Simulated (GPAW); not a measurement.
Cd4Se3S (ordered alloy, started on the zincblende lattice) (P-43m), treated twice.

The structure was built from a prototype and need not be the compound's stable phase.

```xyz
8
Lattice="6.1227 0.0000 0.0000 0.0000 6.1227 0.0000 0.0000 0.0000 6.1227" Properties=species:S:1:pos:R:3 pbc="T T T"
S     0.0000    0.0000    0.0000
Cd    4.6310    4.6310    4.6310
Se    3.0614    3.0614    0.0000
Cd    1.4917    1.4917    4.6310
Se    3.0614    0.0000    3.0614
Cd    1.4917    4.6310    1.4917
Se    0.0000    3.0614    3.0614
Cd    4.6310    1.4917    1.4917
```

The structure was relaxed with PBE. The structure type comes from a generator and need not be one that this composition takes. The runs that relaxed it are not among those shown.

The first (GPAW, G0W0 on PBE, PAW, 2×2×2 mesh, 173 bands, screening to 48 eV, Godby-Needs plasmon pole) moved the gap on the mesh from 0.60 eV to 1.17 eV.

Q: What gap does the second give (GPAW, one-shot HSE06 on PBE, PAW, 2×2×2 mesh, static)?

1.43 eV, that is +0.26 eV from the first. A hybrid holds a fixed share of exchange, and no screening is computed.

The 2×2×2 mesh is coarse for this cell, which bears on the long-range parts of exchange and screening.

Wall times in the study that this comes from, which may hold more runs than are used here (GPAW, Cd4Se3S, 8 atoms, cutoff 450 eV), all on 4 MPI ranks of Arm Neoverse V2, shared host:

| run | level | k-mesh | bands | screening cutoff | frequencies | wall time |
| --- | --- | --- | --- | --- | --- | --- |
| SCF | PBE | 4×4×4 | – | – | – | 35 s |
| states at fixed density | PBE | 2×2×2 | 382 | – | – | 1.9 min |
| G0W0 | PBE | 2×2×2 | 173 | 48 eV | plasmon pole | 20 s |
| hybrid levels | HSE06 on PBE | 2×2×2 | – | – | – | 3.5 s |

Each time is that of one step. Some steps read the files of earlier runs, which need not all be listed here.

[Paths, hosts, dates, memory and timing lines, banners, echoed tables and standing remarks are left out of the program output.]

[Logs are printed without paths, hosts, clocks, repeated set-up lines and the standing remarks that a program may print on its own settings, such as how far it seeks lower states.]

[Runs of the session that timed out or met a known fault of the program may be left out.]

[Hosts, paths, dates, database ids (printed as entryN), source tags and the programs' standing remarks are cut or masked in the printed files.]
